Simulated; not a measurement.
# AlGaAs2: gaps of superlattices, part 4 of 4

How does the period move the gap in AlGaAs2, and do the levels of theory agree on it?

PBEsol, HSE06 and G0W0, plane waves, PAW. Known limits of the many-body steps: not at the basis limit; no spin-orbit coupling; coarse k mesh.

So far. Step 18 (AlGaAs2, (GaAs)6(AlAs)6 along [001]: PBEsol): The gap is direct, at Γ. Step 19 (AlGaAs2, (GaAs)6(AlAs)6 along [001]: G0W0): The gap on the mesh goes from 0.93 eV to 1.66 eV, a correction of +0.73 eV, though a band edge has moved to another state.

The structure was built from a prototype and need not be the compound's stable phase.

### Step 20. AlGaAs2, (GaAs)6(AlAs)6 along [001]: HSE06

This step: DFT, HSE06, plane waves, PAW.

File input.yaml:

```yaml
crystal:
  lattice:
    - [4.0116188033, 0.0, 0.0]
    - [0.0, 4.011633676, 0.0]
    - [0.0, 0.0, 33.9277027483]
  atoms:
    - { symbol: Ga, position: [0.0, 0.0, 0.0211749876] }
    - { symbol: As, position: [0.5, 0.0, 0.0627182764] }
    - { symbol: Ga, position: [0.5, 0.5, 0.1042460559] }
    - { symbol: As, position: [0.0, 0.5, 0.1457872286] }
    - { symbol: Ga, position: [0.0, 0.0, 0.187333534] }
    - { symbol: As, position: [0.5, 0.0, 0.2288788013] }
    - { symbol: Ga, position: [0.5, 0.5, 0.270423839] }
    - { symbol: As, position: [0.0, 0.5, 0.3119703057] }
    - { symbol: Ga, position: [0.0, 0.0, 0.3535113197] }
    - { symbol: As, position: [0.5, 0.0, 0.3950395134] }
    - { symbol: Ga, position: [0.5, 0.5, 0.4365828825] }
    - { symbol: As, position: [0.0, 0.5, 0.4782742975] }
    - { symbol: Al, position: [0.0, 0.0, 0.5199271283] }
    - { symbol: As, position: [0.5, 0.0, 0.5617091326] }
    - { symbol: Al, position: [0.5, 0.5, 0.603501562] }
    - { symbol: As, position: [0.0, 0.5, 0.6452984153] }
    - { symbol: Al, position: [0.0, 0.0, 0.6870879323] }
    - { symbol: As, position: [0.5, 0.0, 0.7288794014] }
    - { symbol: Al, position: [0.5, 0.5, 0.7706706768] }
    - { symbol: As, position: [0.0, 0.5, 0.8124604153] }
    - { symbol: Al, position: [0.0, 0.0, 0.8542570572] }
    - { symbol: As, position: [0.5, 0.0, 0.8960495688] }
    - { symbol: Al, position: [0.5, 0.5, 0.9378311232] }
    - { symbol: As, position: [0.0, 0.5, 0.9794839008] }
kpoints:
  mp_grid: { grid: [4, 4, 1] }
  band_path:
    path:
      - [0.0, 0.0, 0.0]
      - [0.5, 0.0, 0.0]
      - [0.5, 0.5, 0.0]
      - [0.0, 0.5, 0.0]
      - [0.0, 0.0, 0.5]
      - [0.5, 0.0, 0.5]
      - [0.5, 0.5, 0.5]
      - [0.0, 0.5, 0.5]
    npoints: 1
hamiltonian:
  xc: hse06
scf:
  occupations: { method: fixed }
  n_extra_bands: 12
output:
  eigenvalues: true
```

On the command line:

```bash
> dft run input.yaml --threads 3 --pin off --max-ram 92160MiB --backend cuda --events-out ev --progress --plain --runs-dir out --devices 1 --max-vram 13GiB  # rebuilt from the run's record
```

Numbers of over 12 decimals in the logs are rounded to 6 here.

Output:

```text
[...]
GPUs: using 1 of 1 available (devices: 1).
[...]
GPU FFT provider: cuFFT
GPU libraries: cuBLAS 13.8.2, cuFFT 12.4.0, cuSOLVER 12.3.4
Crystal: 24 atoms, lattice volume = 546.003 Å³
Basis set: ecut = 420 eV, 10617 PW (Γ)
Bands: 150, of which v1, the nominal top of the filled ones, is band 138 counted from 1 (137 counted from 0)
Symmetry: 8 space group operations
[...]
k-points: 6 of 16
[...]
E sigma→0 (E₀):  -84227.112690 eV
Fermi energy:    6.891451 eV
[...]
--- Band table (eV; the first three rows and the last of 6) ---
  k-point 0: bands = [... 134 lower, 6.5103, 6.8613, 6.8915, 6.8915, 8.6863, 8.8045, 8.9036, 9.1004, ... 8 higher]
  k-point 1: bands = [... 134 lower, 6.1817, 6.2635, 6.3913, 6.6366, 9.4360, 9.5172, 9.5523, 9.7030, ... 8 higher]
  k-point 2: bands = [... 134 lower, 5.7668, 5.7723, 5.7763, 5.7774, 8.9897, 9.0115, 9.6111, 9.6278, ... 8 higher]
  k-point 5: bands = [... 134 lower, 4.1732, 4.1758, 4.1801, 4.1801, 8.7705, 8.7935, 9.3491, 9.3868, ... 8 higher]
[key lines of the parts left out:]
Free energy (F): -84227.112690 eV
```

The job ended after 2.6 min (1 × NVIDIA H100 80GB HBM3 (shared by 6 runs) with 3 threads of AMD EPYC 7R13 (Zen 3), shared host; peak memory 2.6 GiB; 6.3 min of CPU time).

This step gave:

```yaml
gap: 1.795 eV
valence_top_at: Γ
conduction_bottom_at: Γ
least_direct_gap: 1.795 eV
```

The gap stands +0.85 eV against PBEsol.

### Step 21. AlGaAs2, (GaAs)6(AlAs)6 along [001]: PBEsol+SOC

This step: DFT, PBEsol with spin-orbit coupling, plane waves, PAW.

Changes to input.yaml since step 20:

```diff
@@ -31,3 +31,3 @@
 kpoints:
-  mp_grid: { grid: [4, 4, 1] }
+  mp_grid: { grid: [6, 6, 2] }
   band_path:
@@ -44,7 +44,16 @@
 hamiltonian:
-  xc: hse06
+  xc: pbesol
 scf:
-  occupations: { method: fixed }
-  n_extra_bands: 12
+  occupations: { method: fermi_dirac, width: 0.02 }
+  n_extra_bands: 24
+magnetization:
+  noncollinear: true
+  spin_orbit: true
 output:
   eigenvalues: true
+  forces: true
+  stress: true
+  write_density: true
+  write_potential: true
+  elf: true
+  volumetric_format: npy
```

Output:

```text
[...]
GPUs: using 1 of 1 available (devices: 1).
[...]
GPU FFT provider: cuFFT
GPU libraries: cuBLAS 13.8.2, cuFFT 12.4.0, cuSOLVER 12.3.4
Crystal: 24 atoms, lattice volume = 546.003 Å³
Basis set: ecut = 420 eV, 10617 PW (Γ), exchange–correlation on 54×54×480 points (8 copies of the dense FFT grid, shifted against one another)
[...]
k-point 0: bands = [... 272 lower, 7.2534, 7.2534, 7.2983, 7.2983, 8.1356, 8.1356, 8.2838, 8.2838, ... 20 higher]
  k-point 1: bands = [... 272 lower, 7.1505, 7.1505, 7.2851, 7.2851, 8.2703, 8.2703, 8.3016, 8.3016, ... 20 higher]
  k-point 2: bands = [... 272 lower, 6.9086, 6.9207, 7.1225, 7.1267, 8.7567, 8.7659, 8.9305, 8.9380, ... 20 higher]
  k-point 19: bands = [... 272 lower, 4.6824, 4.6824, 4.6845, 4.6845, 8.3893, 8.3893, 8.4177, 8.4177, ... 20 higher]
[key lines of the parts left out:]
SCF converged after 11 iterations
Magnetization: |M| = 0.0000 μB,  M = (+0.0000, +0.0000, +0.0000) μB
Free energy (F): -83373.646862 eV
Fermi energy:    7.721768 eV
P = ⅓ Tr σ = 0.0025 GPa (0.025 kbar)
```

The job ended after 27 s (1 × NVIDIA H100 80GB HBM3 (shared by 6 runs) with 3 threads; peak memory 4 GiB).

Numbers from this step:

* pressure: 0.002523 GPa
* gap: 0.8373 eV
* valence top at: Γ
* conduction bottom at: Γ
* least direct gap: 0.8373 eV

The gap stands −0.10 eV against PBEsol.

### Step 22. The series together

Gaps in eV; G0W0 is the gap on the mesh, lowered by the amount that the mesh misses the start's edges, a rough step that assumes the same correction there; * marks bindings not settled in the k mesh.

| member | atoms | space group | PBEsol | HSE06 | spin-orbit change | G0W0 | exciton binding | GW time |
| --- | --- | --- | --- | --- | --- | --- | --- | --- |
| AlGaAs2, (GaAs)1(AlAs)1 along [001] | 4 | P-4m2 | 1.01 | 1.88 | −0.10 | 1.77 | - | 23 s |
| AlGaAs2, (GaAs)2(AlAs)2 along [001] | 8 | P-4m2 | 1.07 | 1.98 | −0.10 | 1.86 | - | 60 s |
| AlGaAs2, (GaAs)3(AlAs)3 along [001] | 12 | P-4m2 | 1.07 | 1.96 | −0.10 | 1.80 | - | 2.4 min |
| AlGaAs2, (GaAs)4(AlAs)4 along [001] | 16 | P-4m2 | 1.02 | 1.89 | −0.10 | 1.75 | - | 5.4 min |
| AlGaAs2, (GaAs)6(AlAs)6 along [001] | 24 | P-4m2 | 0.94 | 1.79 | −0.10 | 1.66 | - | 2.9 min |

Where the band-edge states of (GaAs)1(AlAs)1 along [001] lie (the cut between layers is rough, so equal layers can differ by a few per cent):

Share of the window's density in each layer, cut midway between layers. Edge layer shares, by row:

| states | window from the valence top (eV) | GaAs | AlAs |
| --- | --- | --- | --- |
| valence edge | -0.08 to 0 | 0.479 | 0.521 |
| conduction edge | 0.96 to 1.09 | 0.548 | 0.452 |

Where the band-edge states of (GaAs)2(AlAs)2 along [001] lie (the cut between layers is rough, so equal layers can differ by a few per cent):

Share of the window's density in each layer, cut midway between layers. Edge layer shares, by row:

| states | window from the valence top (eV) | GaAs | AlAs |
| --- | --- | --- | --- |
| valence edge | -0.08 to 0 | 0.531 | 0.469 |
| conduction edge | 1.02 to 1.15 | 0.513 | 0.487 |

Where the band-edge states of (GaAs)3(AlAs)3 along [001] lie (the cut between layers is rough, so equal layers can differ by a few per cent):

Share of the window's density in each layer, cut midway between layers. Edge layer shares, by row:

| states | window from the valence top (eV) | GaAs | AlAs |
| --- | --- | --- | --- |
| valence edge | -0.08 to 0 | 0.587 | 0.413 |
| conduction edge | 1.02 to 1.15 | 0.567 | 0.433 |

Where the band-edge states of (GaAs)4(AlAs)4 along [001] lie (the cut between layers is rough, so equal layers can differ by a few per cent):

Share of the window's density in each layer, cut midway between layers. Edge layer shares, by row:

| states | window from the valence top (eV) | GaAs | AlAs |
| --- | --- | --- | --- |
| valence edge | -0.08 to 0 | 0.718 | 0.282 |
| conduction edge | 0.97 to 1.1 | 0.544 | 0.456 |

Where the band-edge states of (GaAs)6(AlAs)6 along [001] lie (the cut between layers is rough, so equal layers can differ by a few per cent):

Share of the window's density in each layer, cut midway between layers. Edge layer shares, by row:

| states | window from the valence top (eV) | GaAs | AlAs |
| --- | --- | --- | --- |
| valence edge | -0.08 to 0 | 0.813 | 0.187 |
| conduction edge | 0.89 to 1.02 | 0.626 | 0.374 |

### Step 23. Results

```
AlGaAs2, (GaAs)1(AlAs)1 along [001] : PBEsol 1.01, HSE06 1.88, G0W0 1.77 eV
AlGaAs2, (GaAs)2(AlAs)2 along [001] : PBEsol 1.07, HSE06 1.98, G0W0 1.86 eV
AlGaAs2, (GaAs)3(AlAs)3 along [001] : PBEsol 1.07, HSE06 1.96, G0W0 1.80 eV
AlGaAs2, (GaAs)4(AlAs)4 along [001] : PBEsol 1.02, HSE06 1.89, G0W0 1.75 eV
AlGaAs2, (GaAs)6(AlAs)6 along [001] : PBEsol 0.94, HSE06 1.79, G0W0 1.66 eV
```

**Reading.** G0W0 lies −0.16 to −0.10 eV from HSE06 over the members, a nearly fixed distance. The G0W0 correction on the mesh lies between +0.73 and +0.80 eV for the least gap; direct gaps can shift otherwise. The structures are generated and relaxed with symmetry kept; the mixed members are model cells. Bands and cutoff are finite, so the gap is not at the basis limit. The miss can reach some tenths of an eV and take either sign; the mesh is an error of its own. For (GaAs)1(AlAs)1 along [001]: the 4×4×4 mesh is coarse for this cell (its supercell is 16 Å along the shortest edge). The RPA ε∞ on it, from the PBEsol start, is 17.21, 20.60 and 20.61; such meshes misread the long-range screening, most where the gap is narrow. The many-body steps are scalar-relativistic: spin-orbit coupling is not in them. For (GaAs)2(AlAs)2 along [001]: the 4×4×2 mesh is coarse for this cell (its supercell is 16 Å along the shortest edge). The RPA ε∞ on it, from the PBEsol start, is 17.23 and 19.85; such meshes misread the long-range screening, most where the gap is narrow. For (GaAs)3(AlAs)3 along [001]: the 4×4×2 mesh is coarse for this cell (its supercell is 16 Å along the shortest edge). The RPA ε∞ on it, from the PBEsol start, is 13.70 and 17.71; such meshes misread the long-range screening, most where the gap is narrow. For (GaAs)4(AlAs)4 along [001]: the 4×4×2 mesh is coarse for this cell (its supercell is 16 Å along the shortest edge). The RPA ε∞ on it, from the PBEsol start, is 12.93 and 17.37; such meshes misread the long-range screening, most where the gap is narrow. For (GaAs)6(AlAs)6 along [001]: the 4×4×1 mesh is coarse for this cell (its supercell is 16 Å along the shortest edge). The RPA ε∞ on it, from the PBEsol start, is 13.75 and 18.91; such meshes misread the long-range screening, most where the gap is narrow.

[Paths, hosts, dates, memory and timing lines, banners, echoed tables and standing remarks are left out of the program output.]

[Logs are printed without paths, hosts, clocks, repeated set-up lines and the standing remarks that a program may print on its own settings, such as how far it seeks lower states.]

[Runs of the session that timed out or met a known fault of the program may be left out.]

[Cells called generated may have been cut or substituted from an entry of the Crystallography Open Database or the Materials Project.]

[Hosts, paths, dates, database ids (printed as entryN), source tags and the programs' standing remarks are cut or masked in the printed files.]
